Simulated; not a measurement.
# Y chain started as a strip of triangles: one chain at several levels of theory

How many channels does the Y chain started as a strip of triangles carry, and how sure is the answer?

Calculated with an electronic-structure code; DFT PBE, plane waves, PAW; relaxation of a chain's period, in the first sound run; inputs show where later runs differ.

## (1) Set-up

The cell holds 2 atoms: 2 Y. Cell: a = 13.500 Å, b = 12.000 Å, c = 3.718 Å, α = 90.0°, β = 90.0°, γ = 90.0°. Vacuum lies along a and b. The structure's axis is c.

## (2) Relaxation of atoms and period, level PBE, cutoff 420 eV

Band widths follow the bond lengths, so the chain is relaxed first. The atoms and the third cell vector are free; the box across stays fixed as vacuum. Moments are seeded so that a magnetic state can form if it lies lower. A Fermi-Dirac smearing is set since the result may be a metal. The pressure printed is a third of the stress's trace over the whole box, vacuum included; only the stress along the axis is relaxed.

input.yaml

```yaml
crystal:
  lattice:
    - [13.5, 0.0, 0.0]
    - [0.0, 12.0, 0.0]
    - [0.0, 0.0, 3.7183]
  atoms:
    - { symbol: "Y", position: [0.382340741, 0.5, 0.0], spin: 1.0 }
    - { symbol: "Y", position: [0.617659259, 0.5, 0.5], spin: 1.0 }
magnetization:
  spin_polarized: true
kpoints:
  mp_grid: { grid: [1, 1, 22] }
scf:
  occupations: { method: fermi_dirac, width: 0.05 }
hamiltonian:
  xc: pbe
relax:
  cell: { fix: [a, b, alpha, beta, gamma] }
  max_steps: 60
```

Run with:

```
dft run input.yaml --threads 4 --pin off --max-ram 16384MiB --backend cpu --events-out ev --progress --plain --runs-dir out
```

Numbers of over 12 decimals in the logs are rounded to 6 here.

Output:

```text
Engine: dft, x86_64-unknown-linux-gnu
Pseudopotentials: kind: paw
Pseudopotential: Y, paw, valence charge 11, recommended cutoff 420 eV (normal), Y.paw
Functional definition: PBE
  parameter kappa = 0.804
  parameter beta = 0.066725
  exchange = pbe_x(kappa = kappa, mu = beta*pi^2/3)
  correlation = pbe_c(beta = beta)
Crystal: 2 atoms, lattice volume = 602.365 Å³
Basis set: ecut = 420 eV, 11769 PW (Γ), exchange–correlation on 192×162×50 points (8 copies of the dense FFT grid, shifted against one another)
Bands: 16, of which v1, the nominal top of the filled ones, is band 11 counted from 1 (10 counted from 0)
Symmetry: 8 space group operations
Space group: Pmma (ITA 51), of the structure as read, at distance tolerance 8.4e-5 Å
Magnetic group: BNS 51.289 (UNI 387), of the structure as read, at distance tolerance 8.4e-5 Å
k-points: 12 of 22
Non-local potential: Y, projectors of the file, l = 0: 3, l = 1: 2, l = 2: 2, l = 3: 1
PAW form: soft (Blöchl's): semilocal exchange-correlation on the pseudo side does not see the compensation charge
PAW one-centre angular grid: Y, 590 points (default); XC on 64 Gauss nodes
Initial density: superposition of atomic densities (neutral atoms: chi_scale 0, normalization atom)
Starting moments: Σ|m| = 2 μB on 2 of 2 sites
Initial wavefunctions: pseudopotential atomic-orbital guess
Functional: x = pbe(κ = 0.804, μ = 0.219515), c = pbe(β = 0.066725)
SCF iter   1: F=—  HF=-7693.618063 eV  |F-HF|=—  |Δ(HF+E_count)|=         —  Δρ=6.97e-3 (↑6.97e-3 ↓6.39e-3)  dr2=5.17e0  dr2_m=4.53e-2  M=1.654 μB ∫|m|=1.654 μB  β_m=0.30  ethr=3.10e-3  ⟨swp⟩=7.1  Hψ=2042  notcnv=0
Mixer restart at iter 1: flushing history
preconditioner: auto → LDOS  [metal: Δε(μ)=0.123 eV  Ē_g=2.083 eV  σ=0.050 eV  W_gap=0.43  n_scr=32 (ndim 8)  ℏωp=3.7 eV  f_vac=0.661  D(μ)=5.14/eV (n_scr^D=20)]
spin=Collinear: LDOS preconditioning applied to the charge; magnetization (m = ρ↑ − ρ↓) channel mixes plain (no charge-response kernel on spin).
SCF iter   2: F=—  HF=-7693.141288 eV  |F-HF|=—  |Δ(HF+E_count)|=   4.77e-1  Δρ=5.12e-3 (↑5.12e-3 ↓4.41e-3)  dr2=2.52e0  dr2_m=2.21e-2  M=1.835 μB ∫|m|=1.835 μB  β_m=0.64  ethr=3.10e-3  ⟨swp⟩=2.1  Hψ=695  notcnv=0
SCF iter   3: F=—  HF=-7692.808992 eV  |F-HF|=—  |Δ(HF+E_count)|=   3.32e-1  Δρ=1.19e-3 (↑1.07e-3 ↓1.19e-3)  dr2=3.22e-2  dr2_m=1.13e-3  M=2.004 μB ∫|m|=2.005 μB  β_m=0.72  ethr=3.10e-3  ⟨swp⟩=3.9  Hψ=948  notcnv=0  defer=1
SCF iter   4: F=—  HF=-7692.831605 eV  |F-HF|=—  |Δ(HF+E_count)|=         —  Δρ=4.41e-4 (↑4.41e-4 ↓4.35e-4)  dr2=7.63e-3  dr2_m=3.98e-4  M=1.996 μB ∫|m|=2.002 μB  β_m=0.72  ethr=1.46e-4  ⟨swp⟩=2.8  Hψ=721  notcnv=0
SCF iter   5: F=—  HF=-7692.836214 eV  |F-HF|=—  |Δ(HF+E_count)|=   4.61e-3  Δρ=2.17e-4 (↑2.17e-4 ↓2.08e-4)  dr2=1.48e-3  dr2_m=1.45e-4  M=1.994 μB ∫|m|=2.010 μB  β_m=0.86  ethr=3.47e-5  ⟨swp⟩=2.1  Hψ=509  notcnv=0
SCF iter   6: F=—  HF=-7692.838369 eV  |F-HF|=—  |Δ(HF+E_count)|=   2.16e-3  Δρ=8.75e-5 (↑8.75e-5 ↓7.57e-5)  dr2=1.44e-4  dr2_m=2.46e-5  M=1.992 μB ∫|m|=2.026 μB  β_m=0.93  ethr=6.74e-6  ⟨swp⟩=3.1  Hψ=713  notcnv=0
SCF iter   7: F=—  HF=-7692.838656 eV  |F-HF|=—  |Δ(HF+E_count)|=   2.86e-4  Δρ=5.23e-5 (↑5.23e-5 ↓3.72e-5)  dr2=1.78e-5  dr2_m=8.65e-6  M=1.990 μB ∫|m|=2.032 μB  β_m=0.97  ethr=6.53e-7  ⟨swp⟩=2.4  Hψ=629  notcnv=0
SCF iter   8: F=—  HF=-7692.838753 eV  |F-HF|=—  |Δ(HF+E_count)|=   9.77e-5  Δρ=2.64e-5 (↑2.64e-5 ↓1.82e-5)  dr2=3.83e-6  dr2_m=2.39e-6  M=1.990 μB ∫|m|=2.037 μB  β_m=0.98  ethr=8.11e-8  ⟨swp⟩=3.0  Hψ=747  notcnv=0
SCF iter   9: F=—  HF=-7692.838786 eV  |F-HF|=—  |Δ(HF+E_count)|=   3.30e-5  Δρ=1.14e-5 (↑1.14e-5 ↓7.71e-6)  dr2=1.38e-6  dr2_m=3.59e-7  M=1.989 μB ∫|m|=2.041 μB  β_m=0.99  ethr=1.74e-8  ⟨swp⟩=3.0  Hψ=783  notcnv=0
SCF iter  10: F=—  HF=-7692.838791 eV  |F-HF|=—  |Δ(HF+E_count)|=   5.05e-6  Δρ=3.84e-6 (↑3.84e-6 ↓2.71e-6)  dr2=3.39e-7  dr2_m=3.43e-8  M=1.989 μB ∫|m|=2.043 μB  β_m=1.00  ethr=6.25e-9  ⟨swp⟩=3.1  Hψ=788  notcnv=0
SCF iter  11: F=—  HF=-7692.838792 eV  |F-HF|=—  |Δ(HF+E_count)|=   3.98e-7  Δρ=8.24e-7 (↑8.24e-7 ↓7.07e-7)  dr2=1.70e-8  dr2_m=1.65e-9  M=1.989 μB ∫|m|=2.043 μB  β_m=1.00  ethr=1.54e-9  ⟨swp⟩=3.3  Hψ=839  notcnv=0
SCF iter  12: F=—  HF=-7692.838792 eV  |F-HF|=—  |Δ(HF+E_count)|=   2.37e-8  Δρ=4.16e-7 (↑3.14e-7 ↓4.16e-7)  dr2=3.02e-9  dr2_m=4.22e-10  M=1.989 μB ∫|m|=2.043 μB  β_m=1.00  ethr=7.73e-11  ⟨swp⟩=1.1  Hψ=1361  notcnv=0
SCF iter  13: F=-7692.838792 eV  HF=-7692.838792 eV  |F-HF|=5.86e-10  |Δ(HF+E_count)|=   6.08e-9  Δρ=1.47e-7 (↑1.47e-7 ↓1.44e-7)  dr2=1.81e-10  dr2_m=9.43e-11  M=1.989 μB ∫|m|=2.043 μB  ethr=1.37e-11  ⟨swp⟩=3.2  Hψ=834  notcnv=0
SCF 1 converged in 13 iterations: F = -7692.838792 eV  dr2 = 1.81e-10
  greatest PAW one-centre occupation: 0.994 electrons in one spin orbital (limit 2), on the Y atom at site 1 (counted from 0), in its partial waves of l = 0
relax step   1: F+E_penalty+E_count = -7692.83879186 eV  Δ(F+E_penalty+E_count) = +0.000e0 eV  max|allowed force component| = 1.179e0 eV/Å  Δτ_max = 0.0000 Å  P = -0.648 GPa  Ω = 602.365 Å³  fix = [a, b, alpha, beta, gamma]  reactions: a -0.975, b +0.001 GPa  (13 SCF iters, dr2 threshold 1.00e-7 eV, accepted)
Crystal: 2 atoms, lattice volume = 589.852 Å³
Basis set: ecut = 420 eV, 11505 PW (Γ), exchange–correlation on 192×162×50 points (8 copies of the dense FFT grid, shifted against one another)
Initial density: handed on by an earlier stage of this run
Starting moments: Σ|m| = 2 μB on 2 of 2 sites; this step starts from the density that it was given
Initial wavefunctions: those handed on with the density
iter 1 solved again at ethr=1.66e-3 eV; its pass at ethr=3.10e-3 eV (dr2=3.66e-1 eV) is discarded
SCF iter   1: F=—  HF=-7693.221824 eV  |F-HF|=—  |Δ(HF+E_count)|=         —  Δρ=3.64e-3 (↑3.64e-3 ↓3.02e-3)  dr2=3.69e-1  dr2_m=3.74e-2  M=1.864 μB ∫|m|=1.900 μB  β_m=0.30  ethr=1.66e-3  ⟨swp⟩=1.0  Hψ=2887  notcnv=0
preconditioner: auto → LDOS  [metal: Δε(μ)=0.078 eV  Ē_g=1.872 eV  σ=0.050 eV  W_gap=0.37  n_scr=32 (ndim 8)  ℏωp=3.7 eV  f_vac=0.694  D(μ)=3.53/eV (n_scr^D=10)]
spin=Collinear: LDOS preconditioning applied to the charge; magnetization (m = ρ↑ − ρ↓) channel mixes plain (no charge-response kernel on spin).
SCF iter   2: F=—  HF=-7693.218431 eV  |F-HF|=—  |Δ(HF+E_count)|=   3.39e-3  Δρ=2.69e-3 (↑2.69e-3 ↓2.02e-3)  dr2=1.52e-1  dr2_m=2.05e-2  M=1.914 μB ∫|m|=1.951 μB  β_m=0.60  ethr=1.66e-3  ⟨swp⟩=1.0  Hψ=384  notcnv=0
[...]
SCF iter   6: F=—  HF=-7693.272968 eV  |F-HF|=—  |Δ(HF+E_count)|=   2.57e-5  Δρ=1.10e-5 (↑1.10e-5 ↓9.28e-6)  dr2=3.91e-6  dr2_m=2.88e-7  M=1.963 μB ∫|m|=2.018 μB  β_m=0.91  ethr=7.31e-8  ⟨swp⟩=2.6  Hψ=667  notcnv=0
SCF iter   7: F=—  HF=-7693.272971 eV  |F-HF|=—  |Δ(HF+E_count)|=   2.65e-6  Δρ=2.67e-6 (↑2.67e-6 ↓1.83e-6)  dr2=2.27e-7  dr2_m=8.77e-9  M=1.963 μB ∫|m|=2.019 μB  β_m=0.96  ethr=1.78e-8  ⟨swp⟩=2.8  Hψ=673  notcnv=0
iter 8 did not close the SCF: its close was put off for a magnetic moment that had not settled (scf_convergence_deferred on its scf_iter line)
SCF iter   8: F=-7693.272971 eV  HF=-7693.272971 eV  |F-HF|=6.07e-9  |Δ(HF+E_count)|=   7.45e-8  Δρ=7.56e-7 (↑7.56e-7 ↓6.96e-7)  dr2=2.48e-8  dr2_m=1.43e-9  M=1.963 μB ∫|m|=2.019 μB  β_m=0.98  ethr=9.09e-10  ⟨swp⟩=2.2  Hψ=1304  notcnv=0
SCF iter   9: F=-7693.272971 eV  HF=-7693.272971 eV  |F-HF|=1.38e-10  |Δ(HF+E_count)|=   1.86e-8  Δρ=1.58e-7 (↑1.58e-7 ↓1.55e-7)  dr2=1.30e-9  dr2_m=2.28e-11  M=1.963 μB ∫|m|=2.019 μB  ethr=1.13e-10  ⟨swp⟩=1.5  Hψ=1153  notcnv=0
SCF 3 converged in 9 iterations: F = -7693.272971 eV  dr2 = 1.30e-9
relax step   3: F+E_penalty+E_count = -7693.27297060 eV  Δ(F+E_penalty+E_count) = -3.694e-2 eV  max|allowed force component| = 5.426e-1 eV/Å  Δτ_max = 0.0941 Å  P = +0.073 GPa  Ω = 571.826 Å³  energy of the carried Pulay correction = +6.244e-5 eV  fix = [a, b, alpha, beta, gamma]  reactions: a +0.410, b -0.001 GPa  (9 SCF iters, dr2 threshold 2.00e-7 eV, accepted)
[...]
relax step   4: F+E_penalty+E_count = -7693.31114693 eV  Δ(F+E_penalty+E_count) = -3.818e-2 eV  max|allowed force component| = 6.372e-2 eV/Å  Δτ_max = 0.0524 Å  P = -0.044 GPa  Ω = 565.945 Å³  energy of the carried Pulay correction = +7.484e-5 eV  fix = [a, b, alpha, beta, gamma]  reactions: a +0.065, b -0.001 GPa  (8 SCF iters, dr2 threshold 2.00e-7 eV, accepted)
[...]
relax step   5: F+E_penalty+E_count = -7693.31957583 eV  Δ(F+E_penalty+E_count) = -8.429e-3 eV  max|allowed force component| = 9.427e-3 eV/Å  Δτ_max = 0.0150 Å  P = -0.012 GPa  Ω = 555.959 Å³  energy of the carried Pulay correction = +9.618e-5 eV  fix = [a, b, alpha, beta, gamma]  reactions: a +0.009, b -0.001 GPa  (8 SCF iters, dr2 threshold 2.00e-7 eV, accepted)
Basis set: ecut = 420 eV, 10911 PW (Γ), exchange–correlation on 192×162×48 points (8 copies of the dense FFT grid, shifted against one another)
Initial wavefunctions: pseudopotential atomic-orbital guess (no wavefunctions were taken with the density)
iter 1 solved again at ethr=5.27e-7 eV; its pass at ethr=3.10e-3 eV (dr2=1.16e-4 eV) is discarded
SCF iter   1: F=—  HF=-7693.319391 eV  |F-HF|=—  |Δ(HF+E_count)|=         —  Δρ=4.89e-6 (↑4.70e-6 ↓4.89e-6)  dr2=5.05e-8  dr2_m=9.42e-9  M=1.983 μB ∫|m|=2.043 μB  β_m=0.65  ethr=5.27e-7  ⟨swp⟩=4.0  Hψ=3353  notcnv=0
eigensolver tolerance schedule: the retry pair's looser diagonalisation over-reported the residual by 2294.22 of it (diagonalisation noise at 0.64 of the residual, at the tolerance the schedule requests for it); recorded, not acted on — ethr = c·dr2/N_el stays at c = 1.0e-1
preconditioner: auto → LDOS  [metal: Δε(μ)=0.025 eV  Ē_g=1.854 eV  σ=0.050 eV  W_gap=0.13  n_scr=20 (ndim 8)  ℏωp=3.9 eV  f_vac=0.696  D(μ)=2.86/eV (n_scr^D=10)]
spin=Collinear: LDOS preconditioning applied to the charge; magnetization (m = ρ↑ − ρ↓) channel mixes plain (no charge-response kernel on spin).
SCF iter   2: F=—  HF=-7693.319472 eV  |F-HF|=—  |Δ(HF+E_count)|=   8.02e-5  Δρ=1.69e-6 (↑1.62e-6 ↓1.69e-6)  dr2=5.84e-9  dr2_m=1.39e-9  M=1.983 μB ∫|m|=2.043 μB  β_m=0.62  ethr=2.30e-10  ⟨swp⟩=3.2  Hψ=805  notcnv=0
SCF iter   3: F=—  HF=-7693.319472 eV  |F-HF|=—  |Δ(HF+E_count)|=   2.82e-8  Δρ=2.13e-7 (↑1.88e-7 ↓2.13e-7)  dr2=3.13e-10  dr2_m=6.49e-11  M=1.983 μB ∫|m|=2.043 μB  β_m=0.77  ethr=2.66e-11  ⟨swp⟩=3.1  Hψ=766  notcnv=0
SCF iter   4: F=—  HF=-7693.319472 eV  |F-HF|=—  |Δ(HF+E_count)|=   5.01e-9  Δρ=5.46e-8 (↑5.26e-8 ↓5.46e-8)  dr2=2.82e-11  dr2_m=1.19e-11  M=1.983 μB ∫|m|=2.043 μB  β_m=0.85  ethr=1.42e-12  ⟨swp⟩=3.8  Hψ=727  notcnv=0
SCF iter   5: F=-7693.319472 eV  HF=-7693.319472 eV  |F-HF|=3.36e-9  |Δ(HF+E_count)|=   1.30e-9  Δρ=3.20e-8 (↑2.43e-8 ↓3.20e-8)  dr2=9.16e-12  dr2_m=3.52e-12  M=1.983 μB ∫|m|=2.043 μB  ethr=1.00e-12  ⟨swp⟩=4.7  Hψ=1868  notcnv=0
SCF 6 converged in 5 iterations: F = -7693.319472 eV  dr2 = 9.16e-12
relax step   6: F+E_penalty+E_count = -7693.31947172 eV  Δ(F+E_penalty+E_count) = +1.041e-4 eV  max|allowed force component| = 9.401e-3 eV/Å  Δτ_max = 0.0000 Å  P = -0.011 GPa  Ω = 555.959 Å³  fix = [a, b, alpha, beta, gamma]  reactions: a +0.009, b -0.001 GPa  stress off target by 4.31e-2 GPa on what of the cell is left free  SCF on the basis re-selected at this cell (its energy is not comparable with the rows above)  (5 SCF iters)
basis re-selected at this cell: Δ(F+E_penalty+E_count) = +1.041e-4 eV, ΔP = +0.000 GPa vs the last step (what re-selecting the basis moved, of the pressure what is left beyond the Pulay correction that the steps carried, after the strain that the cell walked since its last selection, with what the two solves' SCF thresholds leave and, on support functions, any second-order correction that the steps lacked; it is no measure of the basis error at this ecutwfc). The dense FFT grid was sized anew with the basis: this SCF ran on 96×81×24 points, the steps before it on 96×81×25, so part of this shift can come from that change (see relax.cell in the input reference). [rest of the remark cut]
an SCF from antiferromagnetic starting moments (-1.00, 1.00 Bohr magnetons, atom by atom) was not made, so that it is not known whether that order lies lower: the deck asks for what bars it, or types moments that do (magnetization.spin_polarized, in the input reference, names some of the keys), or the run goes by scf.lower_state_search: light, the default, which as a rule tries one only behind a close that has lost a [...]
SCF converged after 5 iterations
Magnetization: 1.9834 μB (11.9917 up, 10.0083 down)
Absolute magnetization: 2.0437 μB (∫|ρ↑−ρ↓|, with the PAW one-centre terms)
Spin contamination: 0.0431 ħ² per cell (⟨S²⟩ above its minimum at these occupations)
Per-site moments (μB) at R_I (Å): [(0.427872, 1.333079), (0.427872, 1.333079)]
Free energy (F): -7693.319472 eV
Harris-Foulkes:  -7693.319472 eV  (|F-HF|=3.36e-9)
Internal energy: -7693.295306 eV  (E = F + TS)
E sigma→0 (E₀):  -7693.307389 eV
Entropy (-TS):   -0.024166 eV (-12.083 meV/atom)
Fermi energy:    -1.326223 eV
--- Per-component energies (eV) ---
  E_band       = -490.621327
  E_kinetic    = 606.964540
  E_local      = -4472.836912  (includes V_loc(G=0)·N_el)
  E_nonlocal   = 101.807849
  E_hartree    = 1886.535283
  E_xc         = -342.656746
  E_vxc        = -392.740734  (∫ρ·V_xc dr)
  E_paw        = -5650.954368  (= ΣΔE_a)
  E_vpaw       = -106.886777  (= ΣTr[D̂ρ^β])
  E_aug_tail   = 0.000006  (compensation charges beyond the density's cutoff)
  E_ewald      = 177.845042
  E_smearing   = -0.024166  (= −TS)
  E_closure    = 0.000000  (closes the sum)
  Σ components = -7693.319472   (vs F -7693.319472, Δ=0.00e0)
--- Forces (eV/Å), atoms counted from 1 ---
  atom   1  Y      0.00940064     0.00000000     0.00000000
  atom   2  Y     -0.00940064     0.00000000     0.00000000
  max |Σ_I F_I| component: 0.00e0 eV/Å
--- Stress (GPa, compression-positive) ---
        0.009478       0.000000       0.000000
        0.000000      -0.000872       0.000000
        0.000000       0.000000      -0.043083
  P = ⅓ Tr σ = -0.0115 GPa (-0.115 kbar)
--- Relaxed structure (5 steps of the walk, 5 accepted, 1 SCFs on fresh bases) ---
  F+E_penalty+E_count = -7693.31947172 eV   max|allowed force component| = 9.401e-3 eV/Å   (the final SCF, on the basis selected at the relaxed cell)
  cell:  # Å, volume = 555.9591 Å³
    - [13.5, 0.0, 0.0]
    - [0.0, 12.0, 0.0]
    - [0.0, 0.0, 3.431846]
  atoms:
    - { symbol: Y, position: [0.398573, 0.5, 0.0] }
    - { symbol: Y, position: [0.601427, 0.5, 0.5] }
```

Elapsed: 18 s, on 4 threads of Intel Xeon 6975P-C (Granite Rapids), shared host; peak memory 0.98 GiB.

Relaxation path:

| step | energy less that of the first step (eV) | largest force component (eV/Å) | pressure (GPa) | volume (Å³) |
| --- | --- | --- | --- | --- |
| 1 | 0.0000 | 1.1789 | -0.65 | 602.36 |
| 2 | -0.3972 | 0.3750 | -0.29 | 589.85 |
| 3 | -0.4342 | 0.5426 | 0.07 | 571.83 |
| 4 | -0.4724 | 0.0637 | -0.04 | 565.94 |
| 5 | -0.4808 | 0.0094 | -0.01 | 555.96 |
| 6* | -0.4807 | 0.0094 | -0.01 | 555.96 |

Relaxation steps marked * repeat the geometry before them on a plane-wave basis chosen anew for their cell, so energy and pressure can jump there.

Forces are held to the 8 operations that the run works with; a distortion that breaks them can't arise in this run.

| cell as run | before | after | change |
| --- | --- | --- | --- |
| c (Å) | 3.718 | 3.432 | -7.7 % |

The atoms that moved most (Å, along periodic axes as changes of fractional coordinates times the final cell, across vacuum about the mean position):

| atom | dx | dy | dz | length |
| --- | --- | --- | --- | --- |
| Y1 | 0.219 | 0.000 | 0.000 | 0.219 |
| Y2 | -0.219 | 0.000 | 0.000 | 0.219 |

The relaxed structure:

```xyz
2
Lattice="13.5000 0.0000 0.0000 0.0000 12.0000 0.0000 0.0000 0.0000 3.4318" Properties=species:S:1:pos:R:3
Y     5.3807    6.0000    0.0000
Y     8.1193    6.0000    1.7159
```

This step gave:

```
energy at zero smearing    : -7693.3074 eV
total moment               : 1.983 μB
absolute moment            : 2.044 μB
cell length along the wire : 3.432 Å
```

Site moment by atom:

| atom | site moment (μB) |
| --- | --- |
| Y1 | 0.428 |
| Y2 | 0.428 |

The cell's length comes to 3.432 Å with an absolute moment of 2.04 μB a cell.

[end of part 1 of 3]

[Logs are printed without paths, hosts, clocks, repeated set-up lines and the standing remarks that a program may print on its own settings, such as how far it seeks lower states.]

[Hosts, paths, dates, database ids (printed as entryN), source tags and the programs' standing remarks are cut or masked in the printed files.]
